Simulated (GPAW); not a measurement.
Consider GaP (zinc-blende (GaAs)1-x(GaP)x, x = 1, F-43m).

```xyz
16
Lattice="0.0000 5.4510 5.4510 5.4510 0.0000 5.4510 5.4510 5.4510 0.0000" Properties=species:S:1:pos:R:3 pbc="T T T"
Ga    0.0000    0.0000    0.0000
P     1.3627    1.3627    1.3627
Ga    2.7255    2.7255    0.0000
P     4.0882    4.0882    1.3627
Ga    2.7255    0.0000    2.7255
P     4.0882    1.3627    4.0882
Ga    5.4510    2.7255    2.7255
P     6.8137    4.0882    4.0882
Ga    0.0000    2.7255    2.7255
P     1.3627    4.0882    4.0882
Ga    2.7255    5.4510    2.7255
P     4.0882    6.8137    4.0882
Ga    2.7255    2.7255    5.4510
P     4.0882    4.0882    6.8137
Ga    5.4510    5.4510    5.4510
P     6.8137    6.8137    6.8137
```

Absorber: atom 1, with 4 P at 2.36 Å (tetrahedral). Method: GPAW, LDA, excited-electron core hole (neutral cell), 16-atom cell with 7.7 Å between holes, 4×4×4 k points, dipole transitions, Gaussian full width 1.82 eV up to 4 eV, rising linearly to 3.5 eV at 25 eV.

**Question.** Where do the maxima of the Ga K edge fall?

Main maxima up to 25 eV above the zero (height): 3.8 eV (1.72), 7.6 eV (0.97) and 11.2 eV (1.13). A K edge sees empty p states on the absorber. 

The Ga K spectrum (energy from the bottom of the conduction band, which holds the excited electron; intensity scaled to a mean of 1 over the first 20 eV):

```csv
E (eV),intensity
-2.0,0.00
-1.5,0.00
-1.0,0.01
-0.5,0.05
0.0,0.15
0.5,0.32
1.0,0.55
1.5,0.79
2.0,1.02
2.5,1.24
3.0,1.47
3.5,1.66
4.0,1.71
4.5,1.56
5.0,1.32
5.5,1.09
6.0,0.94
6.5,0.90
7.0,0.93
7.5,0.97
8.0,0.95
8.5,0.91
9.0,0.88
9.5,0.92
10.0,1.00
10.5,1.08
11.0,1.13
11.5,1.13
12.0,1.09
12.5,1.05
13.0,1.01
13.5,1.00
14.0,0.99
14.5,0.97
15.0,0.93
15.5,0.90
16.0,0.88
16.5,0.88
17.0,0.90
17.5,0.91
18.0,0.89
18.5,0.86
19.0,0.81
19.5,0.79
20.0,0.78
20.5,0.79
21.0,0.81
21.5,0.81
22.0,0.80
22.5,0.78
23.0,0.74
23.5,0.71
24.0,0.69
24.5,0.68
25.0,0.69
25.5,0.72
```

The script folds with a Gaussian, whereas the core hole's own line is a Lorentzian, so the onset is too steep and the first peak too high. Lifetime broadening is put in by hand, and intensities beyond about 20 eV depend on it and on the partial waves; weight that the partial waves miss at high energy is lost.

Run times and hardware (GPAW, LDA, GaP, 16 atoms, cutoff 400 eV), all on 4 MPI ranks of Intel Xeon at 2.60GHz (Ice Lake), shared host:

| run | k-mesh | spectrum's k-mesh | empty bands | core hole | wall time |
| --- | --- | --- | --- | --- | --- |
| SCF | 4×4×4 | – | – | – | 18 s |
| core-level spectrum | 3×3×3 | 4×4×4 | 166 | XCH | 44 s |

[Banner, clock and machine lines of the logs are left out without a mark of their own.]

[Logs are printed without paths, hosts, clocks, repeated set-up lines and the standing remarks that a program may print on its own settings, such as how far it seeks lower states.]

[Hosts, paths, dates, database ids (printed as entryN), source tags and the programs' standing remarks are cut or masked in the printed files.]

[Lists of maxima count a maximum above −3 eV only where it reaches 4 % of the highest in the window and stands out from its surroundings by 2 % of it (1.5 % where it reaches 55 %); shoulders and weaker maxima are passed over, and of the rest the first, up to two pre-edge ones and the few strongest are named.]
